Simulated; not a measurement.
**Charge state −1 of In_Si in SiC (F-43m)**

Wanted: the geometry of In_Si at charge −1 in SiC (F-43m), and the states that it brings. We take a cell of 54 host atoms with 1 Si taken out and 1 In put in.

Method: plane-wave PAW DFT, r2SCAN, HSE06 and PBE0; relaxation and single points of a defect supercell at fixed charge in a uniform background.

**1. Set-up**

The cell holds 54 atoms: 26 Si, 27 C and 1 In. Cell: a = 9.242 Å, b = 9.242 Å, c = 9.242 Å, α = 60.0°, β = 60.0°, γ = 60.0°. It derives from SiC (space group F-43m). Nearest the centre at fractional (0.333, 0.667, 0.667): In35 at 0.00 Å, C30 at 1.89 Å, C34 at 1.89 Å, C36 at 1.89 Å, C18 at 1.89 Å, Si25 at 3.08 Å, Si23 at 3.08 Å, Si13 at 3.08 Å. The cell carries charge −1.

Structure file:

```xyz
54
Lattice="0.0000 6.5349 6.5349 6.5349 0.0000 6.5349 6.5349 6.5349 0.0000" Properties=species:S:1:pos:R:3 pbc="T T T"
Si    0.0000    0.0000    0.0000
C     1.0891    1.0891    1.0891
Si    2.1783    2.1783    0.0000
C     3.2674    3.2674    1.0891
Si    4.3566    4.3566    0.0000
C     5.4457    5.4457    1.0891
Si    2.1783    0.0000    2.1783
C     3.2674    1.0891    3.2674
Si    4.3566    2.1783    2.1783
C     5.4457    3.2674    3.2674
Si    6.5349    4.3566    2.1783
C     7.6240    5.4457    3.2674
Si    4.3566    0.0000    4.3566
C     5.4457    1.0891    5.4457
Si    6.5349    2.1783    4.3566
C     7.6240    3.2674    5.4457
Si    8.7132    4.3566    4.3566
C     9.8023    5.4457    5.4457
Si    0.0000    2.1783    2.1783
C     1.0891    3.2674    3.2674
Si    2.1783    4.3566    2.1783
C     3.2674    5.4457    3.2674
Si    4.3566    6.5349    2.1783
C     5.4457    7.6240    3.2674
Si    2.1783    2.1783    4.3566
C     3.2674    3.2674    5.4457
Si    4.3566    4.3566    4.3566
C     5.4457    5.4457    5.4457
Si    6.5349    6.5349    4.3566
C     7.6240    7.6240    5.4457
Si    4.3566    2.1783    6.5349
C     5.4457    3.2674    7.6240
Si    6.5349    4.3566    6.5349
C     7.6240    5.4457    7.6240
In    8.7132    6.5349    6.5349
C     9.8023    7.6240    7.6240
Si    0.0000    4.3566    4.3566
C     1.0891    5.4457    5.4457
Si    2.1783    6.5349    4.3566
C     3.2674    7.6240    5.4457
Si    4.3566    8.7132    4.3566
C     5.4457    9.8023    5.4457
Si    2.1783    4.3566    6.5349
C     3.2674    5.4457    7.6240
Si    4.3566    6.5349    6.5349
C     5.4457    7.6240    7.6240
Si    6.5349    8.7132    6.5349
C     7.6240    9.8023    7.6240
Si    4.3566    4.3566    8.7132
C     5.4457    5.4457    9.8023
Si    6.5349    6.5349    8.7132
C     7.6240    7.6240    9.8023
Si    8.7132    8.7132    8.7132
C     9.8023    9.8023    9.8023
```

The host's dielectric constants go in as inputs: 7.06 for the electrons alone, 10.43 with the ions, computed on the host (DFPT, PBEsol, on the r2SCAN cell), and a cell off the functional's own equilibrium shifts the ionic part.

The cell's shortest repeat is 9.2 Å.

**2. Geometry, r2SCAN**

Each atom starts 0.05 Å or so off its site in a random direction: a symmetric start keeps its symmetry, and would miss off-centre moves and Jahn–Teller distortions. Forces are taken on a 2×2×2 shifted mesh. The cell holds 1 electron more than the neutral one, with a uniform background that keeps it neutral on the whole.

qm1.relax/input.yaml

```yaml
crystal:
  lattice:
    - [0.0, 2.17829624, 2.17829624]
    - [2.17829624, 0.0, 2.17829624]
    - [2.17829624, 2.17829624, 0.0]
  atoms:
    - { symbol: Si, position: [0.0, 0.0, 0.0] }
    - { symbol: C, position: [0.25, 0.25, 0.25] }
  supercell: [3, 3, 3]
  defects: [{ substitution: { at: 34, symbol: In } }]
total_charge: -1
basis:
  ecutwfc: 500
  xc_grid: 2
hamiltonian:
  xc: r2scan
  pseudopotentials: { kind: paw, paw: { folder: soft_1 } }
kpoints:
  mp_grid: { grid: [2, 2, 2], shift: [0.5, 0.5, 0.5] }
scf:
  occupations: { method: fixed }
  max_iter: 100
output:
  forces: true
  charged_corrections:
    epsilon: 7.06
    static_epsilon: 10.43
    defect_position: [0.333333, 0.666667, 0.666667]
relax:
  f_tol: 0.02
  max_steps: 60
  random_displacement: { amplitude: 0.05, seed: 9666 }
checkpoint:
  write: "../qm1.relax.run"
  compress: false
  write_wavefunctions: true
  write_every: 100000
```

Command:

```bash
$ dft run input.yaml --threads 4 --pin off --max-ram 18841MiB --backend cpu --events-out ev --progress --plain --runs-dir out
```

Numbers of over 12 decimals in the logs are rounded to 6 here.

The log of the run:

```text
[... repeated set-up lines and file paths are left out, and long positions are rounded to six places ...]
Engine: dft, aarch64-unknown-linux-gnu
Pseudopotentials: kind: paw
Pseudopotential: Si, paw, valence charge 4, recommended cutoff 500 eV (meta_gga), soft_1/Si.paw
Pseudopotential: C, paw, valence charge 4, recommended cutoff 500 eV (meta_gga), soft_1/C.paw
Pseudopotential: In, paw, valence charge 13, recommended cutoff 500 eV (meta_gga), soft_1/In.paw
Functional definition: r2SCAN
  parameter k0 = 0.174
  parameter k1 = 0.065
  parameter a1 = 4.9479
  exchange = r2scan_x(k0 = k0, k1 = k1, a1 = a1)
  correlation = r2scan_c
Crystal: 54 atoms, lattice volume = 558.142 Å³
Basis set: ecut = 500 eV, 14163 PW (Γ), exchange–correlation on 144×144×144 points (8 copies of the dense FFT grid, shifted against one another)
Bands: 167, of which v1, the nominal top of the filled ones, is band 113 counted from 1 (112 counted from 0)
Symmetry: 1 space group operations
k-points: 4 of 8 (time reversal used)
Non-local potential: Si, projectors of the file, l = 0: 2, l = 1: 2, l = 2: 1
Non-local potential: C, projectors of the file, l = 0: 2, l = 1: 2, l = 2: 1
Non-local potential: In, projectors of the file, l = 0: 2, l = 1: 2, l = 2: 2, l = 3: 1
PAW form: soft (Blöchl's): semilocal exchange-correlation on the pseudo side does not see the compensation charge
PAW frozen core: Si, regenerated for the run's functional (the file was generated under x = pbe(κ = 0.804, μ = 0.219515), c = pbe(β = 0.066725))
PAW frozen core: C, regenerated for the run's functional (the file was generated under x = pbe(κ = 0.804, μ = 0.219515), c = pbe(β = 0.066725))
PAW frozen core: In, regenerated for the run's functional (the file was generated under x = pbe(κ = 0.804, μ = 0.219515), c = pbe(β = 0.066725))
PAW one-centre angular grid: Si, 302 points (default); XC on 160 Gauss nodes
PAW one-centre angular grid: C, 302 points (default); XC on 219 of its mesh's 2255 points in the sphere
PAW one-centre angular grid: In, 590 points (default); XC on 160 Gauss nodes
Initial density: superposition of atomic densities (chi_scale 0.1, normalization cell, long waves kept (reshape's long-wave potential 0.11 eV rms))
Initial wavefunctions: pseudopotential atomic-orbital guess
Functional: x = r2scan, c = r2scan; τ floored in thin density (d = 2e-4 eV/Å³)
SCF iter   1: F=—  HF=-29049.210589 eV  |F-HF|=—  |Δ(HF+E_count)|=         —  Δρ=1.33e-1  dr2=1.25e2  dr2_τ=1.45e1  ethr=3.10e-3  ⟨swp⟩=5.0  Hψ=2339  notcnv=0  defer=204
preconditioner: auto → Resta (q_TF=auto, 2.347 Å⁻¹)  ε∞=3.9  [insulator: Δε(μ)=3.448 eV  Ē_g=13.947 eV  n_scr=112 (ndim 8)  ℏωp=23.6 eV  f_vac=0.000  ε∞_Penn≈3.9]
SCF iter   2: F=—  HF=-29018.293755 eV  |F-HF|=—  |Δ(HF+E_count)|=    3.09e1  Δρ=4.94e-2  dr2=1.30e1  dr2_τ=1.42e0  ethr=3.10e-3  ⟨swp⟩=3.2  Hψ=1470  notcnv=0  defer=200
SCF iter   3: F=—  HF=-29018.959037 eV  |F-HF|=—  |Δ(HF+E_count)|=   6.65e-1  Δρ=1.88e-2  dr2=1.30e0  dr2_τ=4.54e-2  ethr=3.10e-3  ⟨swp⟩=2.0  Hψ=1054  notcnv=0  defer=204
SCF iter   4: F=—  HF=-29019.213962 eV  |F-HF|=—  |Δ(HF+E_count)|=   2.55e-1  Δρ=1.92e-3  dr2=1.60e-2  dr2_τ=2.98e-3  ethr=5.76e-4  ⟨swp⟩=3.0  Hψ=943  notcnv=0  defer=204
SCF iter   5: F=—  HF=-29019.214820 eV  |F-HF|=—  |Δ(HF+E_count)|=   8.57e-4  Δρ=5.58e-4  dr2=1.75e-3  dr2_τ=2.17e-4  ethr=7.09e-6  ⟨swp⟩=3.0  Hψ=929  notcnv=0  defer=208
SCF iter   6: F=—  HF=-29019.214860 eV  |F-HF|=—  |Δ(HF+E_count)|=   4.06e-5  Δρ=1.44e-4  dr2=1.37e-4  dr2_τ=1.18e-5  ethr=7.75e-7  ⟨swp⟩=2.8  Hψ=1007  notcnv=0  defer=208
SCF iter   7: F=-29019.214878 eV  HF=-29019.214876 eV  |F-HF|=2.02e-6  |Δ(HF+E_count)|=   1.60e-5  Δρ=3.41e-5  dr2=5.02e-6  dr2_τ=2.82e-7  ethr=4.42e-9  ⟨swp⟩=4.0  Hψ=2573  notcnv=0
SCF 1 converged in 7 iterations: F = -29019.214878 eV  dr2 = 5.02e-6
  greatest PAW one-centre occupation: 0.982 electrons in one spin orbital (limit 2), on the In atom at site 34 (counted from 0), in its partial waves of l = 2
relax step   1: F+E_penalty+E_count = -29019.21487835 eV  Δ(F+E_penalty+E_count) = +0.000e0 eV  max|allowed force component| = 7.141e0 eV/Å  Δτ_max = 0.0000 Å  (7 SCF iters, dr2 threshold 1.00e-5 eV, accepted)
[... the SCF cycles and remarks between the steps are left out from here to the last step ...]
relax step   2: F+E_penalty+E_count = -29023.33599407 eV  Δ(F+E_penalty+E_count) = -4.121e0 eV  max|allowed force component| = 1.740e0 eV/Å  Δτ_max = 0.1910 Å  (6 SCF iters, dr2 threshold 1.00e-4 eV, accepted)
relax step   3: F+E_penalty+E_count = -29024.04205347 eV  Δ(F+E_penalty+E_count) = -7.061e-1 eV  max|allowed force component| = 2.210e-1 eV/Å  Δτ_max = 0.0631 Å  (5 SCF iters, dr2 threshold 1.00e-4 eV, accepted)
relax step   4: F+E_penalty+E_count = -29024.05329585 eV  Δ(F+E_penalty+E_count) = -1.124e-2 eV  max|allowed force component| = 1.035e-2 eV/Å  Δτ_max = 0.0079 Å  (4 SCF iters, dr2 threshold 3.05e-6 eV, accepted)
iter 1 solved again at ethr=1.10e-9 eV; its pass at ethr=3.10e-3 eV (dr2=2.48e-6 eV) is discarded
SCF iter   1: F=—  HF=-29024.053296 eV  |F-HF|=—  |Δ(HF+E_count)|=         —  Δρ=2.13e-5  dr2=2.48e-6  dr2_τ=2.47e-7  ethr=1.10e-9  ⟨swp⟩=1.0  Hψ=1572  notcnv=0  defer=204
SCF iter   2: F=—  HF=-29024.053296 eV  |F-HF|=—  |Δ(HF+E_count)|=   3.07e-7  Δρ=1.21e-5  dr2=7.69e-7  dr2_τ=2.08e-8  ethr=1.10e-9  ⟨swp⟩=2.8  Hψ=860  notcnv=0  defer=204
SCF iter   3: F=-29024.053296 eV  HF=-29024.053296 eV  |F-HF|=4.47e-9  |Δ(HF+E_count)|=   3.30e-7  Δρ=3.32e-6  dr2=6.66e-8  dr2_τ=8.00e-9  ethr=4.42e-11  ⟨swp⟩=3.0  Hψ=2316  notcnv=0
SCF 5 converged in 3 iterations: F = -29024.053296 eV  dr2 = 6.66e-8
relax step   5: F+E_penalty+E_count = -29024.05329646 eV  Δ(F+E_penalty+E_count) = -6.055e-7 eV  max|allowed force component| = 1.055e-2 eV/Å  Δτ_max = 0.0000 Å  (3 SCF iters, accepted)
NSCF: frozen V_eff on 4 k-points
the band table was solved once a step of the walk had ended and its energy, with any forces and stress, was formed, with the checks that follow a solve (3873 applications of the Hamiltonian). They found nothing against the state; [...]
iter 1 solved again at ethr=2.95e-11 eV; its pass at ethr=3.10e-3 eV (dr2=6.66e-8 eV) is discarded
SCF iter   1: F=—  HF=-29024.053296 eV  |F-HF|=—  |Δ(HF+E_count)|=         —  Δρ=3.32e-6  dr2=6.65e-8  dr2_τ=8.00e-9  ethr=2.95e-11  ⟨swp⟩=1.0  Hψ=1868  notcnv=0
SCF iter   2: F=-29024.053296 eV  HF=-29024.053296 eV  |F-HF|=7.99e-9  |Δ(HF+E_count)|=   1.04e-8  Δρ=1.92e-6  dr2=2.13e-8  dr2_τ=5.90e-10  ethr=2.94e-11  ⟨swp⟩=4.0  Hψ=1651  notcnv=0
SCF 6 converged in 2 iterations: F = -29024.053296 eV  dr2 = 2.13e-8
NSCF: frozen V_eff on 4 k-points
the band table was solved once a step of the walk had ended and its energy, with any forces and stress, was formed, with the checks that follow a solve (2502 applications of the Hamiltonian). They found nothing against the state; [...]
SCF converged after 2 iterations
Free energy (F): -29024.053296 eV
Harris-Foulkes:  -29024.053296 eV  (|F-HF|=7.99e-9)
Internal energy: -29024.053296 eV  (E = F + TS)
E sigma→0 (E₀):  -29024.053296 eV
Fermi energy:    9.999859 eV
--- Per-component energies (eV) ---
  E_band       = 714.892662
  E_kinetic    = 3827.497291
  E_local      = -3870.338416  (includes V_loc(G=0)·N_el)
  E_nonlocal   = 1501.050720
  E_hartree    = 1447.818548
  E_xc         = -2834.643947
  E_vxc        = -3247.969330  (∫ρ·V_xc dr)
  E_paw        = -20459.305966  (= ΣΔE_a)
  E_vpaw       = -544.352716  (= ΣTr[D̂ρ^β])
  E_aug_tail   = 0.000310  (compensation charges beyond the density's cutoff)
  E_vtau       = 153.368389  (kinetic-family band-sum trace: ∫τ·v_τ [+ j·A + Jᵃ·Aᵃ] dr)
  E_ewald      = -8634.441230
  E_core_change = -1.690606  (= ΣΔE_core)
  E_smearing   = -0.000000  (= −TS)
  E_closure    = -0.000000  (closes the sum)
  E_deformation_potential = -18.373095  (in the stress; not in F)
  Σ components = -29024.053296   (vs F -29024.053296, Δ=0.00e0)
--- Forces (eV/Å), atoms counted from 1 ---
  atom   1  Si     0.00026087    -0.00188056     0.00056003
  atom   2  C      0.00114066     0.00029787     0.00070907
  [... 2 atoms left out ...]
  atom   5  Si     0.00061554    -0.00228951    -0.00235405
  [... 7 atoms left out ...]
  atom  13  Si     0.00063674    -0.00260768    -0.00233755
  [... 4 atoms left out ...]
  atom  18  C     -0.01059494     0.00009411     0.00091158
  [... 4 atoms left out ...]
  atom  23  Si    -0.00174414     0.00116773    -0.00037549
  [... 6 atoms left out ...]
  atom  30  C     -0.00113879    -0.00920211     0.00075615
  atom  31  Si     0.00056587     0.00170929     0.00292108
  [... 2 atoms left out ...]
  atom  34  C      0.00263176    -0.00003007    -0.00860165
  atom  35  In     0.00008495     0.00160020    -0.00160709
  atom  36  C      0.00462833     0.00098305     0.00265138
  [... 16 atoms left out ...]
  atom  53  Si     0.00141541    -0.00042835     0.00023061
  [... 1 atom left out ...]
  max |Σ_I F_I| component: 1.69e-3 eV/Å
--- Charged-cell corrections in eV (Makov–Payne, q = -1.000 e, ε = 10.430) ---
  F (periodic)     = -29024.053296  (uncorrected; the corrections below are reported, never added to it)
  E_corr1          = +0.242156  (monopole, q²α_M/2εL)
  F Makov-Payne    = -29023.811140  (F + E_corr1; no measured alignment; for a localised charge, not one spread in a band: unchecked)
  no potential alignment in this run, which stands beside a crystal: run the host's input off dft write-host-input, and read the two finished runs by dft place-levels (neither reads a slab, a wire or a sheet, whose cell leaves a vacuum)
--- Band table (eV) ---
  k-point 0: bands = ["-6.4636", "-5.3932", "-4.8204", "-4.8201", [... 159 left out ...] "18.4201", "18.4202", "18.5390", "18.7873"]
  k-point 1: bands = ["-6.1031", "-5.7354", "-5.3752", "-5.0780", [... 159 left out ...] "18.2527", "18.2822", "18.3413", "18.4700"]
  [... further k-points left out ...]
--- Relaxed structure (5 steps of the walk, 5 accepted, 0 SCFs on fresh bases) ---
  F+E_penalty+E_count = -29024.05329646 eV   max|allowed force component| = 1.055e-2 eV/Å
  atoms:
    - { symbol: Si, position: [-0.000242, 0.000662, 0.000155] }
    - { symbol: C, position: [0.082821, 0.084350, 0.083826] }
    [... 2 atoms left out ...]
    - { symbol: Si, position: [-0.003957, 0.001109, 0.668817] }
    [... 7 atoms left out ...]
    - { symbol: Si, position: [-0.003958, 0.669337, 0.000584] }
    [... 4 atoms left out ...]
    - { symbol: C, position: [0.054516, 0.760450, 0.759929] }
    [... 4 atoms left out ...]
    - { symbol: Si, position: [0.334367, 0.001128, 0.668820] }
    [... 6 atoms left out ...]
    - { symbol: C, position: [0.425464, 0.389503, 0.759935] }
    - { symbol: Si, position: [0.334345, 0.669326, 0.000608] }
    [... 2 atoms left out ...]
    - { symbol: C, position: [0.425491, 0.760443, 0.388952] }
    - { symbol: In, position: [0.332755, 0.667748, 0.667183] }
    - { symbol: C, position: [0.425530, 0.760467, 0.759961] }
    [... 16 atoms left out ...]
    - { symbol: Si, position: [0.666175, 0.669334, 0.668813] }
    [... 1 atom left out ...]
```

Wall time 1.9 min (4 threads of Arm Neoverse V2, shared host); peak memory 2.8 GiB; 7.6 min of CPU time.

Step by step:

```tsv
step	energy less that of the first step (eV)	largest force component (eV/Å)
1	0.0000	7.1413
2	-4.1211	1.7400
3	-4.8272	0.2210
4	-4.8384	0.0103
5	-4.8384	0.0106
```

The atoms that moved most (Å, from the sites as typed, ahead of the random displacement, the mean shift of all atoms taken out):

```tsv
atom	dx	dy	dz	length
C36	0.123	0.124	0.123	0.214
C34	-0.123	-0.123	0.123	0.213
C18	0.123	-0.123	-0.123	0.213
C30	-0.123	0.123	-0.123	0.213
Si25	-0.022	0.011	-0.011	0.027
Si51	-0.011	-0.021	0.011	0.027
Si13	0.011	-0.022	-0.011	0.027
Si21	-0.022	-0.011	0.011	0.027
```

The largest force component ends at 0.0106 eV/Å, within the tolerance of 0.02 eV/Å. The energy fell by 4.84 eV, counted from the randomly displaced start.

Neighbours of In35 at the end:

```tsv
atom	distance (Å)
C34	2.099
C18	2.100
C30	2.100
C36	2.100
Si23	3.096
Si31	3.096
Si53	3.096
Si21	3.096
Si5	3.096
Si47	3.096
Si51	3.096
Si13	3.097
Si33	3.097
Si29	3.097
Si17	3.097
Si25	3.097
```

(Part 1 of 2 ends here.)

[Logs are printed without paths, hosts, clocks, repeated set-up lines and the standing remarks that a program may print on its own settings, such as how far it seeks lower states.]

[Hosts, paths, dates, database ids (printed as entryN), source tags and the programs' standing remarks are cut or masked in the printed files.]

[A defect's name tells the site on which it was built; relaxed atoms can leave that site.]

[For some hosts the program warned that the k-mesh of the response run may be too coarse for force constants and the static dielectric constant; such warnings are not shown here.]
